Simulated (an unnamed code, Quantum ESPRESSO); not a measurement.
# Gate doping of 1T-NiO2, 1 layer, part 2 of 8

Aim: where the induced charge goes and how the bands change when 1T-NiO2, 1 layer is doped by a gate.

Quantum ESPRESSO 7.5; plane-wave DFT, LDA, GBRV ultrasoft pseudopotentials; geometry by the unnamed code with PAW datasets.

So far: The starting structure; Geometry from the unnamed code.

### Step 3. SCF with pw.x: neutral sheet, no gate

The neutral sheet is the reference for densities and bands.

Level of this step: plane-wave DFT, LDA, GBRV ultrasoft pseudopotentials (Quantum ESPRESSO 7.5).

Contents of g0.in:

```
&control
  prefix = 'g0'
  outdir = './out'
  pseudo_dir = './pseudo'
  calculation = 'scf'
  tprnfor = .true.
  tefield = .true.
  dipfield = .true.
/
&system
  ibrav = 0
  nat = 3
  ntyp = 2
  ecutwfc = 40
  ecutrho = 200
  occupations = 'smearing'
  smearing = 'fd'
  degauss = 0.004
  edir = 3
  emaxpos = 0.229769
  eopreg = 0.01
  eamp = 0.0
  nbnd = 21
/
&electrons
  conv_thr = 1e-07
  mixing_beta = 0.4
  electron_maxstep = 120
  mixing_mode = 'local-TF'
/
ATOMIC_SPECIES
  O   15.9990  o_lda_v1.2.uspp.F.UPF
  Ni  58.6934  ni_lda_v1.4.uspp.F.UPF
CELL_PARAMETERS angstrom
  2.82040935733560 0.00000000000000 0.00000000000000
  -1.41020467866780 2.44254615252397 0.00000000000000
  0.00000000000000 0.00000000000000 23.98981920010000
ATOMIC_POSITIONS crystal
  O   0.666666666667 0.333333333333 0.460725530457
  Ni  -0.000000000000 -0.000000000000 0.499999994732
  O   0.333333333333 0.666666666667 0.539274474811
K_POINTS automatic
  18 18 1 0 0 0
```

Command:

```sh
$ OMP_NUM_THREADS=1 mpirun -n 4 pw.x -nk 4 -in g0.in > g0.out
```

The program printed:

```text
Program PWSCF v.7.5 starts
[citation notice left out]

     Parallel version (MPI & OpenMP), running on       4 processor cores
     Number of MPI processes:                 4
     Threads/MPI process:                     1

     MPI processes distributed on     1 nodes
[...]
Current dimensions of program PWSCF are:
     Max number of different atomic species (ntypx) = 10
     Max number of k-points (npk) =  40000
     Max angular momentum in pseudopotentials (lmaxx) =  4
     Presently no symmetry can be used with electric field

     K-points division:     npool     =       4
     Subspace diagonalization in iterative solution of the eigenvalue problem:
     a serial algorithm will be used

     G-vector sticks info
     --------------------
     sticks:   dense  smooth     PW     G-vecs:    dense   smooth      PW
     Sum         379     313    109                53011    38259    7993

     Using Slab Decomposition

     bravais-lattice index     =            0
     lattice parameter (alat)  =       5.3298  a.u.
     unit-cell volume          =    1115.2661 (a.u.)^3
     number of atoms/cell      =            3
     number of atomic types    =            2
     number of electrons       =        30.00
     number of Kohn-Sham states=           21
     kinetic-energy cutoff     =      40.0000  Ry
     charge density cutoff     =     200.0000  Ry
     scf convergence threshold =      1.0E-07
     mixing beta               =       0.4000
     number of iterations used =            8  local-TF  mixing
     Exchange-correlation=  SLA  PZ   NOGX NOGC
                           (   1   1   0   0   0   0   0)

     celldm(1)=   5.329801  celldm(2)=   0.000000  celldm(3)=   0.000000
     celldm(4)=   0.000000  celldm(5)=   0.000000  celldm(6)=   0.000000

     crystal axes: (cart. coord. in units of alat)
               a(1) = (   1.000000   0.000000   0.000000 )
               a(2) = (  -0.500000   0.866025   0.000000 )
               a(3) = (   0.000000   0.000000   8.505793 )

     reciprocal axes: (cart. coord. in units 2 pi/alat)
               b(1) = (  1.000000  0.577350 -0.000000 )
               b(2) = (  0.000000  1.154701  0.000000 )
               b(3) = (  0.000000 -0.000000  0.117567 )

     PseudoPot. # 1 for O  read from file:
     ./pseudo/o_lda_v1.2.uspp.F.UPF
     Pseudo is Ultrasoft + core correction, Zval =  6.0
     Generated by new atomic code, or converted to UPF format
     Using radial grid of  737 points,  5 beta functions with:
                l(1) =   0
                l(2) =   0
                l(3) =   1
                l(4) =   1
                l(5) =   2
     Q(r) pseudized with  8 coefficients,  rinner =    0.900   0.900   0.900
                                                       0.900   0.900

     PseudoPot. # 2 for Ni read from file:
     ./pseudo/ni_lda_v1.4.uspp.F.UPF
     Pseudo is Ultrasoft + core correction, Zval = 18.0
     Generated by new atomic code, or converted to UPF format
     Using radial grid of  865 points,  6 beta functions with:
                l(1) =   0
                l(2) =   0
                l(3) =   1
                l(4) =   1
                l(5) =   2
                l(6) =   2
     Q(r) pseudized with 10 coefficients,  rinner =    0.980   0.980   0.980
                                                       0.980   0.980

     atomic species   valence    mass     pseudopotential
     O                 6.00    15.99900     O ( 1.00)
     Ni               18.00    58.69340     Ni( 1.00)

     No symmetry found

   Cartesian axes

     site n.     atom                  positions (alat units)
         1        O      tau(   1) = (   0.5000000   0.2886751   3.9188362  )
         2        Ni     tau(   2) = (   0.0000000   0.0000000   4.2528966  )
         3        O      tau(   3) = (  -0.0000000   0.5773503   4.5869573  )

     number of k points=   164  Fermi-Dirac smearing, width (Ry)=  0.0040

     Number of k-points >= 100: set verbosity='high' to print them.

     Dense  grid:    53011 G-vectors     FFT dimensions: (  24,  24, 216)

     Smooth grid:    38259 G-vectors     FFT dimensions: (  24,  24, 192)

     Check: negative core charge=   -0.000004

     Initial potential from superposition of free atoms

     starting charge      28.0000, renormalised to      30.0000

     negative rho (up, down):  1.434E-03 0.000E+00

     Adding external electric field

     Computed dipole along edir(3) :
        Dipole               -0.0000 Ry au,         -0.0000 Debye
        Dipole field         -0.0000 Ry au,

        Potential amp.        0.0000 Ry
        Total length         44.8808 bohr

     Starting wfcs are   21 randomized atomic wfcs

     Self-consistent Calculation

     iteration #  1     ecut=    40.00 Ry     beta= 0.40
     Davidson diagonalization with overlap
     ethr =  1.00E-02,  avg # of iterations = 10.8

     negative rho (up, down):  1.081E-01 0.000E+00

     Adding external electric field

     Computed dipole along edir(3) :
        Dipole               -0.4550 Ry au,         -1.1564 Debye
        Dipole field         -0.0051 Ry au,

        Potential amp.        0.4602 Ry
        Total length         44.8808 bohr

     total energy              =    -400.21414767 Ry
     estimated scf accuracy    <     128.61570066 Ry

     iteration #  2     ecut=    40.00 Ry     beta= 0.40
[...]
negative rho (up, down):  5.360E-02 0.000E+00

[...]
Dipole               -0.4672 Ry au,         -1.1875 Debye
[...]
total energy              =    -407.58491469 Ry
     estimated scf accuracy    <       0.74685685 Ry

     iteration #  3     ecut=    40.00 Ry     beta= 0.40
[...]
negative rho (up, down):  3.084E-02 0.000E+00

[...]
Dipole               -0.4954 Ry au,         -1.2592 Debye
[...]
total energy              =    -407.64857758 Ry
     estimated scf accuracy    <       0.12986037 Ry

     iteration #  4     ecut=    40.00 Ry     beta= 0.40
[...]
negative rho (up, down):  1.022E-06 0.000E+00

[...]
Dipole               -0.6379 Ry au,         -1.6213 Debye
[...]
total energy              =    -407.63944203 Ry
     estimated scf accuracy    <       0.01841647 Ry

     iteration #  9     ecut=    40.00 Ry     beta= 0.40
[...]
negative rho (up, down):  1.594E-07 0.000E+00

[...]
Dipole               -0.6106 Ry au,         -1.5520 Debye
[...]
total energy              =    -407.63885625 Ry
     estimated scf accuracy    <       0.01311153 Ry

     iteration # 10     ecut=    40.00 Ry     beta= 0.40
[...]
negative rho (up, down):  1.383E-02 0.000E+00

[...]
Dipole               -0.1425 Ry au,         -0.3621 Debye
[...]
total energy              =    -407.62992475 Ry
     estimated scf accuracy    <       0.01205352 Ry

     iteration # 11     ecut=    40.00 Ry     beta= 0.40
[...]
negative rho (up, down):  6.644E-03 0.000E+00

[...]
Dipole               -0.1036 Ry au,         -0.2634 Debye
[...]
total energy              =    -407.63029934 Ry
     estimated scf accuracy    <       0.00297746 Ry

     iteration # 12     ecut=    40.00 Ry     beta= 0.40
[...]
negative rho (up, down):  9.847E-03 0.000E+00

[...]
Dipole               -0.0383 Ry au,         -0.0973 Debye
[...]
total energy              =    -407.63006234 Ry
     estimated scf accuracy    <       0.00136820 Ry

     iteration # 13     ecut=    40.00 Ry     beta= 0.40
[...]
negative rho (up, down):  6.739E-03 0.000E+00

[...]
Dipole               -0.0269 Ry au,         -0.0683 Debye
[...]
total energy              =    -407.62992865 Ry
     estimated scf accuracy    <       0.00044855 Ry

     iteration # 14     ecut=    40.00 Ry     beta= 0.40
[...]
negative rho (up, down):  7.085E-03 0.000E+00

[...]
Dipole               -0.0228 Ry au,         -0.0581 Debye
[...]
total energy              =    -407.62989913 Ry
     estimated scf accuracy    <       0.00025815 Ry

     iteration # 15     ecut=    40.00 Ry     beta= 0.40
[...]
negative rho (up, down):  5.808E-03 0.000E+00

[...]
Dipole               -0.0205 Ry au,         -0.0520 Debye
[...]
total energy              =    -407.62983142 Ry
     estimated scf accuracy    <       0.00013297 Ry

     iteration # 16     ecut=    40.00 Ry     beta= 0.40
[...]
negative rho (up, down):  4.010E-03 0.000E+00

[...]
Dipole               -0.0058 Ry au,         -0.0148 Debye
[...]
total energy              =    -407.62978441 Ry
     estimated scf accuracy    <       0.00008141 Ry

     iteration # 17     ecut=    40.00 Ry     beta= 0.40
[...]
negative rho (up, down):  3.573E-03 0.000E+00

[...]
Dipole               -0.0078 Ry au,         -0.0198 Debye
[...]
total energy              =    -407.62977700 Ry
     estimated scf accuracy    <       0.00003653 Ry

     iteration # 18     ecut=    40.00 Ry     beta= 0.40
[...]
negative rho (up, down):  2.793E-03 0.000E+00

[...]
Dipole               -0.0059 Ry au,         -0.0150 Debye
[...]
total energy              =    -407.62976581 Ry
     estimated scf accuracy    <       0.00002636 Ry

     iteration # 19     ecut=    40.00 Ry     beta= 0.40
[...]
negative rho (up, down):  2.613E-03 0.000E+00

[...]
Dipole               -0.0008 Ry au,         -0.0021 Debye
[...]
total energy              =    -407.62976348 Ry
     estimated scf accuracy    <       0.00000860 Ry

     iteration # 20     ecut=    40.00 Ry     beta= 0.40
[...]
negative rho (up, down):  2.518E-03 0.000E+00

[...]
Dipole                0.0016 Ry au,          0.0041 Debye
[...]
total energy              =    -407.62976387 Ry
     estimated scf accuracy    <       0.00000190 Ry

     iteration # 21     ecut=    40.00 Ry     beta= 0.40
[...]
negative rho (up, down):  2.484E-03 0.000E+00

[...]
Dipole                0.0007 Ry au,          0.0018 Debye
[...]
total energy              =    -407.62976410 Ry
     estimated scf accuracy    <       0.00000042 Ry

     iteration # 22     ecut=    40.00 Ry     beta= 0.40
[...]
negative rho (up, down):  2.503E-03 0.000E+00

[...]
Dipole               -0.0005 Ry au,         -0.0012 Debye
[...]
End of self-consistent calculation

     Number of k-points >= 100: set verbosity='high' to print the bands.

     the Fermi energy is    -4.9474 ev

!    total energy              =    -407.62976410 Ry
     estimated scf accuracy    <       0.00000007 Ry
     smearing contrib. (-TS)   =      -0.00000023 Ry
     internal energy E=F+TS    =    -407.62976386 Ry

     The total energy is F=E-TS. E is the sum of the following terms:
     one-electron contribution =   -3026.35934078 Ry
     hartree contribution      =    1511.86594534 Ry
     xc contribution           =     -49.01950781 Ry
     ewald contribution        =    1155.88313939 Ry
     electric field correction =       0.00000000 Ry

     convergence has been achieved in  22 iterations

     negative rho (up, down):  2.503E-03 0.000E+00

     Forces acting on atoms (cartesian axes, Ry/au):

     atom    1 type  1   force =     0.00000009   -0.00000000    0.03283830
     atom    2 type  2   force =    -0.00000019   -0.00000010    0.00005976
     atom    3 type  1   force =     0.00000010    0.00000010   -0.03289806

     Total force =     0.046483     Total SCF correction =     0.000696

[...]
=------------------------------------------------------------------------------=
   JOB DONE.
=------------------------------------------------------------------------------=
```

Read from the output:

```
free energy                          : -5546.0855 eV
Fermi energy                         : -4.947 eV
dipole along the normal              : -2.50e-4 e·Å
valence top, on the run's zero       : -5.572 eV
conduction bottom, on the run's zero : -4.345 eV
gap by band count                    : 1.227 eV
```

The run needed 22 iterations to bring the estimated error under 1e-07 Ry.

### Step 4. Valence density

The density shows how far the electrons spill into the vacuum.

Contents of g0.rho.in:

```
&inputpp
  prefix = 'g0'
  outdir = './out'
  filplot = 'g0.rho.dat'
  plot_num = 0
/
```

Command:

```sh
$ OMP_NUM_THREADS=1 mpirun -n 4 pp.x -in g0.rho.in > g0.rho.out
```

The program printed:

```text
[banner, memory and clock lines left out]
Program POST-PROC v.7.5 starts

          URL

     ./out/g0.save/

     IMPORTANT: XC functional enforced from input :
     Exchange-correlation= PZ
                           (   1   1   0   0   0   0   0)
     Any further DFT definition will be discarded
     Please, verify this is what you really want

     Check: negative core charge=   -0.000004

     negative rho (up, down):  2.503E-03 0.000E+00

     Adding external electric field

     Computed dipole along edir(3) :
        Dipole               -0.0005 Ry au,         -0.0012 Debye
        Dipole field         -0.0000 Ry au,

        Potential amp.        0.0005 Ry
        Total length         44.8808 bohr

     Calling punch_plot, plot_num =   0
     Writing data to file  g0.rho.dat
     Message from routine chdens:
     namelist plot not found or invalid, exiting
```

This step gave:

```
electrons by integration : 30.00 e
```

Mean over planes. Table of valence density, planar mean by z:

z (Å), valence density, planar mean (e/Å³) and a bar:
```
        8       0.00 
        9       0.00 
       10       0.05 
       11       1.03 #########
       12       3.57 ##############################
       13       1.03 #########
       14       0.04 
       15       0.00 
       16       0.00
```

Valence density in the ca plane at fractional y = 0.333, with atoms of O within 0.2 Å of it. It is the smooth field of the valence electrons, not physical close to the nuclei.

Ten steps, logarithmic in the rise over the least value, from '0' (0.0 e/Å³) to '9' (6.3 e/Å³), each cell a mean:
```
00000000000000000024676433321000000000000000
00000000000000000136997532110000000000000000
00000000000000000137998532110000000000000000
00000000000000000136887432210000000000000000
00000000000000000023565443321000000000000000
00000000000000000001334555542100000000000000
00000000000000000001234555542100000000000000
00000000000000000012344554432000000000000000
```
Columns run along c (16.0 Å, from fractional 0.15 to 0.81 of the cell), rows up along a (2.8 Å). Atoms in or near the plane, at fractional coordinates: O at (0.46, 0.67).

### Step 5. Potential by pp.x

The neutral sheet's potential is written as the reference.

Contents of g0.pot.in:

```
&inputpp
  prefix = 'g0'
  outdir = './out'
  filplot = 'g0.pot.dat'
  plot_num = 11
/
```

Command:

```sh
$ OMP_NUM_THREADS=1 mpirun -n 4 pp.x -in g0.pot.in > g0.pot.out
```

(Continued in part 3 of 8.)

[Logs are printed without paths, hosts, clocks, repeated set-up lines and the standing remarks that a program may print on its own settings, such as how far it seeks lower states.]

[Hosts, paths, dates, database ids (printed as entryN), source tags and the programs' standing remarks are cut or masked in the printed files.]

[Maps of the electrostatic potential energy from the unnamed code leave out the sawtooth potential of an applied field or a dipole correction, so their vacuum need not be flat; planar profiles and work functions include it.]
